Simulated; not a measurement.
# Photoemission of OH on a BN sheet in every 18 sites, part 4 of 5

Wanted: the XPS lines and the band structure of OH on a BN sheet in every 18 sites.

DFT, PBE, plane-wave PAW, default files, scalar-relativistic.

So far, gap on the path (eV): step 2 (the plain sheet) 4.67.

## 4. Bands, DOS and potential (continued)

Maxima picked by a test of local sharpness, so broad peaks and shoulders can be missing; peaks within 0.45 eV of a curve's cut are left out. Valence peaks, by row, the first 40 of 67 rows:

```
photon energy (eV)  binding energy (eV)  height (% of the maximum within 13 eV)  main shell  its share (%)
              21.2                  8.5                                   57.55        N 2p          78.69
              21.2                 7.85                                    33.8        N 2p          80.71
              21.2                  7.3                                   37.63        N 2p          80.95
              21.2                 6.75                                   41.44        N 2p          79.71
              21.2                 4.55                                     100        N 2p          68.12
              21.2                 3.65                                   71.76        N 2p          75.07
              21.2                  3.2                                   66.65        N 2p           74.8
              21.2                 2.65                                   68.13        N 2p          75.42
              21.2                 2.15                                   64.72        N 2p           77.9
              21.2                  1.4                                   66.55        N 2p          72.97
              21.2                 1.25                                   66.51        N 2p          68.41
               150                18.55                                   63.48        O 2s          85.32
               150                17.35                                   100.2        N 2s          46.69
               150                 16.5                                   71.26        N 2s          78.63
               150                   16                                   77.12        N 2s          84.12
               150                15.05                                   127.6        N 2s          91.99
               150                  8.5                                   57.64        N 2p          71.01
               150                  6.8                                   43.87        N 2p          67.82
               150                 6.15                                   44.85        N 2p          69.27
               150                    5                                   96.41        N 2p          57.53
               150                  4.6                                     100        N 2p          60.73
               150                  3.7                                   62.27        N 2p          77.13
               150                 3.25                                   59.81        N 2p          75.23
               150                 2.65                                      62        N 2p           74.6
               150                 1.15                                   82.78        O 2p          49.78
               600                18.55                                   230.6        O 2s          89.25
               600                17.35                                   340.9        N 2s           47.9
               600                 16.5                                   230.5        N 2s          84.63
               600                   16                                   250.3        N 2s          90.27
               600                15.05                                   425.9        N 2s          96.22
               600                  8.5                                   67.35        N 2p           39.3
               600                  7.8                                   50.11        N 2s          35.19
               600                  7.3                                   53.86        B 2s          35.09
               600                  6.8                                   55.59        N 2p          34.65
               600                  6.2                                   53.79        N 2p          37.27
               600                    5                                     100        N 2p          35.92
               600                 4.55                                   98.57        N 2p          40.41
               600                 2.65                                   45.44        N 2p          66.17
               600                 1.15                                   57.01        O 2p          51.19
              1487                18.55                                   373.8        O 2s          90.22
```

From the Fermi level. Planar mean, electrostatic potential against z:

```
z (Å)  planar mean, electrostatic potential (eV)
  0.0                                       5.62
  0.5                                       5.46
  1.0                                       5.36
  1.5                                       5.36
  2.0                                       5.36
  2.5                                       5.36
  3.0                                       5.36
  3.5                                       5.36
  4.0                                       5.36
  4.5                                       5.35
  5.0                                       5.29
  5.5                                       4.97
  6.0                                       3.20
  6.5                                      -7.37
  7.0                                      -23.3
  7.5                                      -8.47
  8.0                                       3.08
  8.5                                       5.11
  9.0                                       4.71
  9.5                                       4.19
 10.0                                       5.38
 10.5                                       5.81
 11.0                                       5.87
 11.5                                       5.88
 12.0                                       5.88
 12.5                                       5.88
 13.0                                       5.88
 13.5                                       5.88
 14.0                                       5.88
 14.5                                       5.88
 15.0                                       5.88
 15.5                                       5.88
 16.0                                       5.82
 16.5                                       5.67
```

The intensity has structure finer than the step of the table below, so its rows give means over 1 eV, whole bins alone (the curve runs from -20.5 to 1.43 eV). Peaks (eV: height): O K -4.8: 59.3, -1.0: 99.7; O K, E along x -4.8: 115, -1.0: 64.9; O K, E along y -4.8: 36.1, -1.0: 191; O K, E along z -5.3: 31.1, -1.8: 59.8; N K -8.6: 61.9, -4.6: 99.9.

Shapes are the site's partial DOS without matrix elements, which overweights lines from ligand s bands. The intensity by emission energy less the core level's binding energy, zero at the Fermi level; means over each step; 7 of 12 lines; values in % of the unpolarised maximum:

```
emission energy less the core level's binding energy (eV)     O K  O K, E along x  O K, E along y  O K, E along z    N K  N K, E along x  N K, E along y
                                                      -19   0.935            2.04           0.632           0.133  0.157           0.176           0.177
                                                      -18    1.57            3.33            1.02           0.358  0.901            1.27            1.27
                                                      -17    1.34            2.66           0.812           0.565   2.53            3.72            3.72
                                                      -16   0.295           0.376           0.138           0.370   3.14            4.67            4.66
                                                      -15   0.174           0.136          0.0731           0.312   1.85            2.73            2.73
                                                      -14  0.0861          0.0930          0.0657          0.0996  0.354           0.483           0.483
                                                      -13  0.0795          0.0991          0.0745          0.0650  0.250           0.317           0.317
                                                      -12  0.0963           0.121          0.0900          0.0781  0.355           0.461           0.461
                                                      -11   0.124           0.158           0.113           0.101  0.654           0.889           0.889
                                                      -10   0.196           0.251           0.171           0.167   6.29            9.32            9.30
                                                       -9   0.481           0.608           0.389           0.444   47.5            71.1            71.1
                                                       -8   0.690           0.917           0.535           0.617   49.5            73.9            74.0
                                                       -7    1.39            1.95           0.928            1.30   44.0            65.2            65.3
                                                       -6    12.8            18.9            6.07            13.5   57.7            75.5            75.6
                                                       -5    51.0            94.9            29.8            28.5   90.0             102             102
                                                       -4    36.0            61.4            21.3            25.2   89.1            92.3            92.1
                                                       -3    25.7            16.5            12.2            48.3   76.3            62.0            61.9
                                                       -2    44.7            22.8            52.8            58.4   73.9            33.0            32.8
                                                       -1    88.0            56.7             165            42.1   57.5            3.41            3.46
                                                        0    20.5            13.9            41.1            6.48   10.7           0.631           0.657
```

Shapes are the site's partial DOS without matrix elements, which overweights lines from ligand s bands. Emission peaks, by row:

```
          line  energy (eV)  height (%)
           O K        -4.75       59.31
           O K           -1         100
O K, E along x        -4.75       115.1
O K, E along x           -1       64.96
O K, E along y        -4.75       36.27
O K, E along y        -0.95       190.7
O K, E along z        -5.25       31.13
O K, E along z        -2.55       57.51
O K, E along z         -1.8       59.84
           N K         -8.6       61.91
           N K        -4.55         100
N K, E along x         -8.6       92.63
N K, E along x         -4.6       113.1
N K, E along y         -8.6       92.69
N K, E along y         -4.6       113.1
N K, E along z        -1.35       199.2
           B K        -15.1       86.44
           B K         -8.5       36.12
           B K         -4.6         100
B K, E along x        -15.1       129.6
B K, E along x         -8.5       54.06
B K, E along x         -4.6       99.42
B K, E along y        -15.1       129.7
B K, E along y         -8.5       54.02
B K, E along y         -4.6        99.5
B K, E along z         -4.4       101.1
```

Recipe: projected DOS times atomic cross section and asymmetry factor (linear light, 10° from the polarisation), occupied states only, Fermi edge at 20 K, a Lorentzian width of 0.2 eV growing by 0 eV per eV of binding energy, and a resolution of 0.15 eV. Each atom is damped by exp[−depth/(λ cos θ)], θ = 45° from the normal, λ from the universal curve. Curves are cut 10 eV under the photon energy, above any shell that the free atom's threshold puts out of reach, or at the lower edge of the window: 11.2 eV at 21.2 eV, 20.5 eV at 150 eV, 20.5 eV at 600 eV, 20.5 eV at 1486.7 eV and 20.5 eV at 8047.8 eV. Matrix elements of the solid and inelastic losses aren't modelled, nor non-dipole terms, which matter above 3 keV.

How the area divides among the shells (%):

```
shell  21.2 eV  150 eV  600 eV  1486.7 eV  8047.8 eV
 N 2s      0.0    30.7    56.3       64.7       69.3
 N 2p     73.9    40.0    13.7        5.4        0.8
 O 2s      0.0     8.0    16.1       19.2       22.2
 O 2p      7.9    11.4     4.3        1.7        0.3
 B 2s      2.5     7.3     9.1        8.7        7.3
 B 2p     15.3     2.4     0.6        0.2        0.0
```

States with weight above 0.08 nearest the zero at K of the zone, within the window kept, -9.3 to 5.0 eV (levels that the program groups as degenerate share a row):

```
E (eV)  weight, total  spin
 -1.88           0.08    up
 -1.23           0.12    up
 -0.77           0.13  down
 -0.68           0.41  down
 -0.45           0.47    up
 -0.44           0.50    up
 -0.43           0.50  down
  0.56           0.17  down
  4.20           0.45    up
  4.22           0.46  down
```

States with weight above 0.08 nearest the zero at Γ of the zone, within the window kept, -9.3 to 5.0 eV (levels that the program groups as degenerate share a row):

```
E (eV)  weight, total  spin
 -1.88           0.17    up
 -1.85           0.97    up
 -1.83           0.94    up
 -1.83           1.00  down
 -1.82           1.00  down
 -1.23           0.08    up
  0.56           0.11  down
  4.20           0.09    up
  4.32           0.83    up
  4.34           0.86  down
```

States with weight above 0.08 nearest the zero at M of the zone, within the window kept, -9.3 to 5.0 eV (levels that the program groups as degenerate share a row):

```
E (eV)  weight, total  spin
 -4.60           1.00  down
 -2.65           0.11    up
 -1.79           0.11  down
 -1.38           0.58    up
 -1.35           0.83  down
 -1.14           0.27    up
 -1.11           0.15    up
  0.50           0.12  down
  4.38           0.99    up
  4.39           0.99  down
```

The largest force component on a free atom is 0.007 eV/Å, so the atoms are at rest for these settings too. At the Fermi level the DOS is 0.00 states/eV a cell, a small value.

Measured cost of this study's runs, whether or not they are used above (cutoff 420 eV), all on 8 threads of Arm Neoverse V2, shared host:

| run | level | formula | atoms | k-mesh | wall time |
| --- | --- | --- | --- | --- | --- |
| SCF, fields at the nuclei, bands and DOS | PBE | BN | 2 | 30×30×1 | 3 s |
| relaxation of atoms | PBE, spin-polarised | B9HN9O | 20 | 6×6×1 | 5.5 min |
| SCF, states at listed k-points, fields at the nuclei and DOS | PBE, spin-polarised | B9HN9O | 20 | 6×6×1 | 2.4 min |

(Part 4 of 5 ends here.)

[Logs are printed without paths, hosts, clocks, repeated set-up lines and the standing remarks that a program may print on its own settings, such as how far it seeks lower states.]

[Hosts, paths, dates, database ids (printed as entryN), source tags and the programs' standing remarks are cut or masked in the printed files.]

[Maps of the electrostatic potential energy from the program leave out the sawtooth potential of an applied field or a dipole correction, so their vacuum need not be flat; work functions include it.]
